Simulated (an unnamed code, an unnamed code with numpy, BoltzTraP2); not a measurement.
## AlBAs2 (invented, CuAu-ordered zincblende type): deformation potentials from strained cells

What does a small strain do to the gap and valleys of AlBAs2 (invented, CuAu-ordered zincblende type)? The cell was relaxed beforehand at this level; its volume lies 0.7 % over that of the starting entry.

Main program and level: unnamed code; DFT LDA, scalar-relativistic, plane waves, PAW.

Most raw output is cut from this account.

### Step 1. Starting point

It takes space group P-4m2 (No. 115, tetragonal). The conventional cell has a = 3.612 Å, b = 3.612 Å, c = 5.378 Å, α = 90.00°, β = 90.00°, γ = 90.00°. B has 4 As at 2.13 Å nearest. Nearest to Al lie 4 As at 2.38 Å. Nearest to As lie 2 B at 2.13 Å and 2 Al at 2.38 Å. Farther neighbours are not listed.

Structure file:

```cif
data_structure
_symmetry_space_group_name_H-M 'P 1'
_symmetry_Int_Tables_number 1
_cell_length_a 3.6116
_cell_length_b 3.6116
_cell_length_c 5.3785
_cell_angle_alpha 90.000
_cell_angle_beta 90.000
_cell_angle_gamma 90.000
_cell_volume 70.15
loop_
_atom_site_label
_atom_site_type_symbol
_atom_site_fract_x
_atom_site_fract_y
_atom_site_fract_z
_atom_site_occupancy
B1 B 0.00000 0.00000 0.00000 1
Al2 Al 0.50000 0.50000 0.50000 1
As3 As 0.00000 0.50000 0.21062 1
As4 As 0.50000 0.00000 0.78938 1
```

### Step 2. Tighter thresholds

The runs that follow take small differences, which need a base closer to rest than an ordinary relaxation gives.

input.yaml

```yaml
crystal:
  lattice:
    - [3.6115566226, 0.0, 0.0]
    - [0.0, 3.6115566226, 0.0]
    - [0.0, 0.0, 5.3784622548]
  atoms:
    - { symbol: B, position: [0.0, 0.0, 0.0] }
    - { symbol: Al, position: [0.5, 0.5, 0.5] }
    - { symbol: As, position: [0.0, 0.5, 0.2106232952] }
    - { symbol: As, position: [0.5, 0.0, 0.7893767048] }
kpoints:
  mp_grid: { grid: [10, 10, 8] }
hamiltonian:
  xc: lda
scf:
  occupations: { method: fixed }
output:
  forces: true
  stress: true
  eigenvalues: true
relax:
  adjacent_minimum: "off"
  f_tol: 0.001
  max_steps: 60
  cell: { stress_tol: 0.01 }
```

The run is started by

```
dft run input.yaml --threads 2 --pin off --max-ram 5120MiB --backend cpu --events-out ev --progress --plain --runs-dir out
```

Wall time 17 s (2 threads of Arm Neoverse V2, shared host); peak memory 0.45 GiB.

Little changed from the start: no atom moved by 0.005 Å and no cell edge by 0.1 %.

This step gave:

| Quantity | Value |
| --- | --- |
| free energy | -10210.1259 eV |
| pressure | -0.001802 GPa |
| energy per atom | -2552.5315 eV |
| volume per atom | 17.54 Å³ |
| VBM k | 0, 0, 0 |
| CBM k | 0, 0, 0 |
| gap on the ground-state mesh | 0.5465 eV |
| direct gap on the ground-state mesh | 0.5465 eV |

### Step 3. Effective masses

The curvature is taken from levels at small steps around each extremum, in 13 directions and at two step lengths.

input.yaml, the sections that differ from step 2:

```yaml
scf:
  occupations: { method: gaussian, width: 0.01 }
  n_extra_bands: 10
output:
  eigenvalues: true
  eigenstates:
    kpoints:
      - [0.423005554, 0.423005554, 0.0]
      - [0.427603931, 0.423005554, 0.0]
      - [0.423005554, 0.427603931, 0.0]
      - [0.423005554, 0.423005554, 0.006848071]
      - [0.426257097, 0.426257097, 0.0]
      - [0.426257097, 0.419754011, 0.0]
      - [0.426257097, 0.423005554, 0.004842317]
      - [0.426257097, 0.423005554, -0.004842317]
      [... 204 more points cut here ...]
checkpoint:
  read: start.run
  write: ck
  compress: false
  write_wavefunctions: false
  write_every: 100000
# crystal, kpoints, hamiltonian: as in step 2
# relax: removed
```

Wall time 23 s (2 threads); peak memory 0.46 GiB.

Numbers from this step:

```yaml
gap: 0.5328 eV
least_direct_gap_at_the_extrema: 0.5465 eV
```

Principal masses from central differences at 0.008 and 0.03 1/Å; none where several bands meet, where no mass tensor could be fitted or where the gap at the point is too small for a parabola. Band extrema:

```csv
band,point,k1,k2,k3,valleys in the zone,degeneracy,E - E_VBM (eV),direct gap there (eV),m1 (m_e),m2 (m_e),m3 (m_e),DOS mass of one valley (m_e),conductivity mass (m_e),non-parabolicity (1/eV)
conduction,Γ-M 0.85,0.423,0.423,0,4,1,0.5328,3.5,0.333,0.354,0.666,0.428,0.409,-
conduction,Γ,0,0,0,1,1,0.5465,0.5465,0.267,0.267,4.57,0.689,0.389,-
conduction,R,0,-0.5,-0.5,2,1,0.7048,1.327,0.172,0.196,0.415,0.241,0.225,-
valence,Γ,0,0,0,1,2,0,0.5465,-,-,-,-,-,-
```

The refined gap is 0.533 eV, 14 meV under the value on the ground-state mesh, which misses an extremum.

### Step 4. Strained cell: uniform, +0.5 %

Uniform scaling of the cell gives the volume potentials and the stiffness against it.

The cell differs from the one that the last finished run ended in (a 3.612 → 3.630 Å, b 3.612 → 3.630 Å, c 5.378 → 5.405 Å).

input.yaml

```yaml
crystal:
  lattice:
    - [3.6296144057, 0.0, 0.0]
    - [0.0, 3.6296144057, 0.0]
    - [0.0, 0.0, 5.4053545661]
  atoms:
    - { symbol: B, position: [0.0, 0.0, 0.0] }
    - { symbol: Al, position: [0.5, 0.5, 0.5] }
    - { symbol: As, position: [0.0, 0.5, 0.2106232952] }
    - { symbol: As, position: [0.5, 0.0, 0.7893767048] }
kpoints:
  mp_grid: { grid: [8, 8, 6] }
hamiltonian:
  xc: lda
scf:
  occupations: { method: gaussian, width: 0.01 }
  n_extra_bands: 8
output:
  forces: true
  stress: true
  eigenvalues: true
  eigenstates:
    kpoints:
      - [-0.423005554, -0.423005554, 0.0]
      - [-0.423005554, 0.423005554, 0.0]
      - [0.0, 0.0, 0.0]
      - [0.0, 0.5, 0.5]
      - [0.5, 0.0, 0.5]
      - [0.0, 0.0, 0.0]
  write_potential: true
  volumetric_format: npy
relax:
  adjacent_minimum: "off"
  f_tol: 0.002
  max_steps: 30
```

Run time: 11 s. Hardware: 2 threads; peak memory 0.42 GiB; 22 s of CPU time.

Hardly anything moved in the relaxation; the energy changed by under 0.2 meV an atom.

From the run's Fermi level; bands 1 to 18 are filled. Levels at the listed points:

```csv
k1,k2,k3,band 16 (eV),band 17 (eV),band 18 (eV),band 19 (eV),band 20 (eV),band 21 (eV)
-0.423,-0.423,0,-4.241,-3.812,-3.209,0.2783,0.9312,1.163
-0.423,0.423,0,-4.241,-3.812,-3.209,0.2783,0.9312,1.163
0,0,0,-0.8416,-0.2891,-0.2891,0.289,0.4897,2.695
0,0.5,0.5,-2.19,-2.111,-0.9026,0.3811,1.882,2.958
0.5,0,0.5,-2.19,-2.111,-0.9026,0.3811,1.882,2.958
0,0,0,-0.8416,-0.2891,-0.2891,0.289,0.4897,2.695
```

The pressure is -1.46 GPa.

### Step 5. Strained cell: uniform, -0.5 %

The same strain reversed: the difference of the two runs gives the linear term.

The cell differs from the one that the last finished run ended in (a 3.630 → 3.593 Å, b 3.630 → 3.593 Å, c 5.405 → 5.352 Å).

Changes to input.yaml since step 4:

```diff
@@ -2,5 +2,5 @@
   lattice:
-    - [3.6296144057, 0.0, 0.0]
-    - [0.0, 3.6296144057, 0.0]
-    - [0.0, 0.0, 5.4053545661]
+    - [3.5934988395, 0.0, 0.0]
+    - [0.0, 3.5934988395, 0.0]
+    - [0.0, 0.0, 5.3515699435]
   atoms:
```

The job ended after 10 s (2 threads; peak memory 0.41 GiB; 20 s of CPU time).

No atom moved by 0.005 Å in the relaxation.

From the run's Fermi level; bands 1 to 18 are filled. Levels at the listed points:

```csv
k1,k2,k3,band 16 (eV),band 17 (eV),band 18 (eV),band 19 (eV),band 20 (eV),band 21 (eV)
-0.423,-0.423,0,-4.342,-3.897,-3.272,0.2393,0.9125,1.164
-0.423,0.423,0,-4.342,-3.897,-3.272,0.2393,0.9125,1.164
0,0,0,-0.8217,-0.2569,-0.2569,0.2568,0.5492,2.928
0,0.5,0.5,-2.22,-2.136,-0.8889,0.4824,2.035,2.981
0.5,0,0.5,-2.22,-2.136,-0.8889,0.4824,2.035,2.981
0,0,0,-0.8217,-0.2569,-0.2569,0.2568,0.5492,2.928
```

The pressure is 1.56 GPa.

### Step 6. Strained cell: along x, +0.5 %

A stretch along x gives the potentials and stresses for that axis.

The cell differs from the one that the last finished run ended in (a 3.593 → 3.630 Å, b 3.593 → 3.612 Å, c 5.352 → 5.378 Å).

Changes to input.yaml since step 5:

```diff
@@ -2,5 +2,5 @@
   lattice:
-    - [3.5934988395, 0.0, 0.0]
-    - [0.0, 3.5934988395, 0.0]
-    - [0.0, 0.0, 5.3515699435]
+    - [3.6296144057, 0.0, 0.0]
+    - [0.0, 3.6115566226, 0.0]
+    - [0.0, 0.0, 5.3784622548]
   atoms:
```

Wall time 24 s (2 threads); peak memory 0.47 GiB; 48 s of CPU time.

No atom moved by 0.005 Å in the relaxation.

From the run's Fermi level; bands 1 to 18 are filled. Levels at the listed points:

```csv
k1,k2,k3,band 16 (eV),band 17 (eV),band 18 (eV),band 19 (eV),band 20 (eV),band 21 (eV)
-0.423,-0.423,0,-4.269,-3.833,-3.225,0.2728,0.9308,1.171
-0.423,0.423,0,-4.269,-3.833,-3.225,0.2728,0.9308,1.171
0,0,0,-0.8239,-0.3137,-0.2588,0.2588,0.5061,2.753
0,0.5,0.5,-2.19,-2.118,-0.9441,0.3873,1.951,2.966
0.5,0,0.5,-2.182,-2.099,-0.8815,0.4425,1.952,2.98
0,0,0,-0.8239,-0.3137,-0.2588,0.2588,0.5061,2.753
```

### Step 7. Strained cell: along x, -0.5 %

The opposite sign, so that central differences cancel the even orders.

The cell differs from the one that the last finished run ended in (a 3.630 → 3.593 Å).

Changes to input.yaml since step 6:

```diff
@@ -2,3 +2,3 @@
   lattice:
-    - [3.6296144057, 0.0, 0.0]
+    - [3.5934988395, 0.0, 0.0]
     - [0.0, 3.6115566226, 0.0]
```

Elapsed: 24 s, on 2 threads; peak memory 0.47 GiB; 48 s of CPU time.

Hardly anything moved in the relaxation; the energy changed by under 0.2 meV an atom.

From the run's Fermi level; bands 1 to 18 are filled. Levels at the listed points:

```csv
k1,k2,k3,band 16 (eV),band 17 (eV),band 18 (eV),band 19 (eV),band 20 (eV),band 21 (eV)
-0.423,-0.423,0,-4.336,-3.897,-3.278,0.2225,0.8905,1.134
-0.423,0.423,0,-4.336,-3.897,-3.278,0.2225,0.8905,1.134
0,0,0,-0.8635,-0.3108,-0.2535,0.2535,0.5264,2.801
0,0.5,0.5,-2.244,-2.152,-0.8686,0.4522,1.94,2.954
0.5,0,0.5,-2.25,-2.171,-0.9325,0.3976,1.942,2.936
0,0,0,-0.8635,-0.3108,-0.2535,0.2535,0.5264,2.801
```

### Step 8. Strained cell: along z, +0.5 %

A stretch along z gives the potentials and stresses for that axis.

The cell differs from the one that the last finished run ended in (a 3.593 → 3.612 Å, c 5.378 → 5.405 Å).

Changes to input.yaml since step 7:

```diff
@@ -2,5 +2,5 @@
   lattice:
-    - [3.5934988395, 0.0, 0.0]
+    - [3.6115566226, 0.0, 0.0]
     - [0.0, 3.6115566226, 0.0]
-    - [0.0, 0.0, 5.3784622548]
+    - [0.0, 0.0, 5.4053545661]
   atoms:
```

The job ended after 11 s (2 threads; peak memory 0.41 GiB).

From the run's Fermi level; bands 1 to 18 are filled. Levels at the listed points:

```csv
k1,k2,k3,band 16 (eV),band 17 (eV),band 18 (eV),band 19 (eV),band 20 (eV),band 21 (eV)
-0.423,-0.423,0,-4.307,-3.874,-3.26,0.2294,0.892,1.127
-0.423,0.423,0,-4.307,-3.874,-3.26,0.2294,0.892,1.127
0,0,0,-0.8808,-0.2842,-0.2842,0.284,0.5118,2.749
0,0.5,0.5,-2.25,-2.163,-0.8894,0.3909,1.872,2.931
0.5,0,0.5,-2.25,-2.163,-0.8894,0.3909,1.872,2.931
0,0,0,-0.8808,-0.2842,-0.2842,0.284,0.5118,2.749
```

### Step 9. Strained cell: along z, -0.5 %

The cell differs from the one that the last finished run ended in (c 5.405 → 5.352 Å).

Changes to input.yaml since step 8:

```diff
@@ -4,3 +4,3 @@
     - [0.0, 3.6115566226, 0.0]
-    - [0.0, 0.0, 5.4053545661]
+    - [0.0, 0.0, 5.3515699435]
   atoms:
```

It took 10 s on 2 threads; peak memory 0.41 GiB.

From the run's Fermi level; bands 1 to 18 are filled. Levels at the listed points:

```csv
k1,k2,k3,band 16 (eV),band 17 (eV),band 18 (eV),band 19 (eV),band 20 (eV),band 21 (eV)
-0.423,-0.423,0,-4.275,-3.834,-3.22,0.2892,0.9524,1.201
-0.423,0.423,0,-4.275,-3.834,-3.22,0.2892,0.9524,1.201
0,0,0,-0.7831,-0.2622,-0.2622,0.262,0.5291,2.869
0,0.5,0.5,-2.16,-2.083,-0.9023,0.4708,2.045,3.01
0.5,0,0.5,-2.16,-2.083,-0.9023,0.4708,2.045,3.01
0,0,0,-0.7831,-0.2622,-0.2622,0.262,0.5291,2.869
```

### Step 10. Deformation potentials

Levels of different cells share no zero. Differences between bands need none; single edges are taken against the potential at the nuclei and a deep semicore band.

This step: DFT LDA, scalar-relativistic, plane waves, PAW (unnamed code with numpy post-processing).

Numbers from this step:

- modulus for uniform scaling (Voigt): 100.8 GPa
- conduction volume potential: 0.906 eV, from the deepest semicore band
- valence volume potential: -1.468 eV, from the deepest semicore band
- longitudinal constants: 195.1, 195.1, 197.7 GPa, along x, y and z of the run's Cartesian frame, ions relaxed
- effective acoustic potentials: 2.19, 4.69 eV, electrons and holes, as the scattering model takes them: the volume part, with a shear part where a uniaxial potential or b and d were obtained; below cubic symmetry the r.m.s. over the strain directions that were run, each counted once
- bulk modulus: 99.8 GPa
- volume deformation potential of the gap: 2.373 eV, dE_gap/dlnV
- pressure coefficient of the gap: -30.6 meV/GPa

Central differences at +-0.005; hydro per unit volume strain; mean over a degenerate set; potential at the nuclei: smooth potential under a Gaussian of 0.2 Å, mean over atoms; neither reference gives absolute potentials. Deformation, by row:

```csv
strain,band,point,kx (Å⁻¹),ky (Å⁻¹),kz (Å⁻¹),"dE/d(strain), from the electrostatic potential at the nuclei (eV)",the same from the deepest semicore band (eV),lowest branch less the mean (eV),highest branch less the mean (eV)
hydro,conduction,Γ-M 0.85,-0.736,-0.736,0,2.035,0.906,-,-
hydro,conduction,Γ,0,0,0,1.805,0.675,-,-
hydro,conduction,R,0,-0.87,-0.584,-2.645,-3.775,-,-
hydro,valence,Γ,0,0,0,-0.338,-1.468,0,0
xx,conduction,Γ-M 0.85,-0.736,-0.736,0,3.443,2.38,-,-
xx,conduction,Γ,0,0,0,-1.061,-2.124,-,-
xx,conduction,R,0,-0.87,-0.584,-8.067,-9.13,-,-
xx,conduction,R,-0.87,0,-0.584,2.904,1.841,-,-
xx,valence,Γ,0,0,0,-1.99,-3.052,-5.61,5.61
zz,conduction,Γ-M 0.85,-0.736,-0.736,0,-0.755,-1.983,-,-
zz,conduction,Γ,0,0,0,7.426,6.198,-,-
zz,conduction,R,0,-0.87,-0.584,-2.766,-3.993,-,-
zz,valence,Γ,0,0,0,3.025,1.797,0,0
```

One per cent more volume, by uniform scaling, moves the gap of 0.53 eV by +24 meV.

### Step 11. Outcome

```yaml
modulus_for_uniform_scaling_voigt: 100.8 GPa
conduction_volume_potential: 0.906 eV, from the deepest semicore band
valence_volume_potential: -1.468 eV, from the deepest semicore band
longitudinal_constants: 195.1, 195.1, 197.7 GPa, along x, y and z of the run's Cartesian frame, ions relaxed
effective_acoustic_potentials: 2.19, 4.69 eV, electrons and holes, as the scattering model takes them: the volume part, with a shear part where a uniaxial potential or b and d were obtained; below cubic symmetry the r.m.s. over the strain directions that were run, each counted once
bulk_modulus: 99.8 GPa
volume_deformation_potential_of_the_gap: 2.373 eV, dE_gap/dlnV
pressure_coefficient_of_the_gap: -30.6 meV/GPa
```

In words: The gap changes by 2.37 eV per unit of uniform volume strain, and by -31 meV per GPa of hydrostatic pressure. Uniform shrinking of the cell narrows the gap. Pressure strains the axes unevenly, so the pressure coefficient follows from the strain along each axis and is not the volume potential over the bulk modulus. Differences between bands need no reference. Shifts of a single edge depend on the reference, and neither one used here is absolute. Spin–orbit coupling is left out, which can shift and split bands of the heavier elements. The structure was built on a prototype and is not known to exist; its stability against other structures was not tested. Below cubic symmetry pressure strains the axes unequally, so the pressure coefficient is built from the potentials along the axes and differs from −a/B.

[Launcher and loader lines and one remark on files are left out of these logs.]

[Logs are printed without paths, hosts, clocks, repeated set-up lines and the standing remarks that a program may print on its own settings, such as how far it seeks lower states.]

[Hosts, paths, dates, database ids (printed as entryN), source tags and the programs' standing remarks are cut or masked in the printed files.]
